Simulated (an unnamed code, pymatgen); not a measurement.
# From a powder pattern to the unit cell

The list is the powder pattern of one crystalline phase, taken with X-rays of λ = 0.4592 Å. It contains Cd, Co and N. Its calculated density is 7.39 g/cm³.

The pattern is calculated, not measured: kinematic powder X-ray diffraction, neutral independent atoms without anomalous dispersion, Lorentz-polarisation factor of an unpolarised beam without monochromator (pymatgen; isotropic B of 0.22 Å² (Cd), 0.27 Å² (Co) and 0.42 Å² (N)). Listed are lines of intensity 0.1 or more between 1° and 25°.

2θ in degrees (relative intensity): 4.491 (0.3), 7.940 (10), 8.988 (13), 10.175 (100), 10.777 (69), 11.681 (0.1), 13.500 (12), 13.592 (4.8), 14.051 (15), 15.264 (25), 17.227 (3.0), 17.306 (21), 17.527 (7.0), 17.741 (7.1), 18.033 (2.0), 18.378 (37), 20.431 (12), 20.493 (2.5), 21.054 (4.8), 21.651 (7.7), 21.719 (3.7), 22.594 (1.2), 23.094 (0.6), 23.322 (5.8), 23.485 (2.8), 23.709 (3.2), 23.975 (7.5), 24.243 (10)

Find the lattice, the cell and the symmetry.

A cell with tetragonal axes accounts for every line: 1/d² = (h² + k²)/a² + l²/c². Least squares over the listed lines gives 1/a² = 0.083647 and 1/c² = 0.007280 Å⁻².

| 2θ (°) | 1/d² obs | hkl | 1/d² calc |
| --- | --- | --- | --- |
| 4.491 | 0.02912 | 002 | 0.02912 |
| 7.940 | 0.09093 | 101 | 0.09093 |
| 8.988 | 0.11646 | 004 | 0.11648 |
| 10.175 | 0.14917 | 103 | 0.14916 |
| 10.777 | 0.16729 | 110 | 0.16729 |
| 11.681 | 0.19643 | 112 | 0.19641 |
| 13.500 | 0.26206 | 006 | 0.26207 |
| 13.592 | 0.26563 | 105 | 0.26564 |
| 14.051 | 0.28378 | 114 | 0.28377 |
| 15.264 | 0.33459 | 200 | 0.33459 |
| 17.227 | 0.42550 | 211 | 0.42551 |
| 17.306 | 0.42938 | 116 | 0.42936 |
| 17.527 | 0.44033 | 107 | 0.44035 |
| 17.741 | 0.45106 | 204 | 0.45106 |
| 18.033 | 0.46591 | 008 | 0.46590 |
| 18.378 | 0.48375 | 213 | 0.48375 |
| 20.431 | 0.59666 | 206 | 0.59666 |
| 20.493 | 0.60024 | 215 | 0.60023 |
| 21.054 | 0.63318 | 118 | 0.63320 |
| 21.651 | 0.66916 | 220 | 0.66917 |
| 21.719 | 0.67332 | 109 | 0.67330 |
| 22.594 | 0.72795 | 0 0 10 | 0.72797 |
| 23.094 | 0.76008 | 301 | 0.76010 |
| 23.322 | 0.77496 | 217 | 0.77494 |
| 23.485 | 0.78568 | 224 | 0.78565 |
| 23.709 | 0.80052 | 208 | 0.80049 |
| 23.975 | 0.81832 | 303 | 0.81834 |
| 24.243 | 0.83644 | 310 | 0.83647 |

Cell: a = 3.458 Å, c = 11.720 Å; volume 140.1 Å³.

All indices obey h+k+l=2n, so the lattice is body-centred (I). The space group sets no further condition on zones or rows. Absences alone leave I4, I-4, I4/m, I422, I4mm, I-4m2, I-42m and I4/mmm; intensities must choose among them.

The cell's mass is ρV/1.6605 = 624 u, which 2 × Cd2CoN2 (311.77 u each) matches.

The pattern was computed from this structure, Cd2CoN2, I4/mmm (no. 139):

```
site  atom    x    y       z
  4e    Cd  1/2  1/2  0.1473
  2a    Co    0    0       0
  4e     N  1/2  1/2  0.3484
```

A made-up structure: cell and coordinates come from a PBE relaxation of a made-up starting structure.

Measured cost of the runs behind these results (Cd2CoN2), all on 4 threads of Arm Neoverse V1, shared host:

| program | run | level | atoms | k-mesh | cutoff | wall time |
| --- | --- | --- | --- | --- | --- | --- |
| pymatgen | X-ray powder pattern | – | – | – | – | 1.4 s |
| unnamed code | cell relaxation | PBE, spin-polarised | 5 | 11×11×11 | 420 eV | 2.6 min |

[Logs are printed without paths, hosts, clocks, repeated set-up lines and the standing remarks that a program may print on its own settings, such as how far it seeks lower states.]

[A formula made up here can match a known compound.]
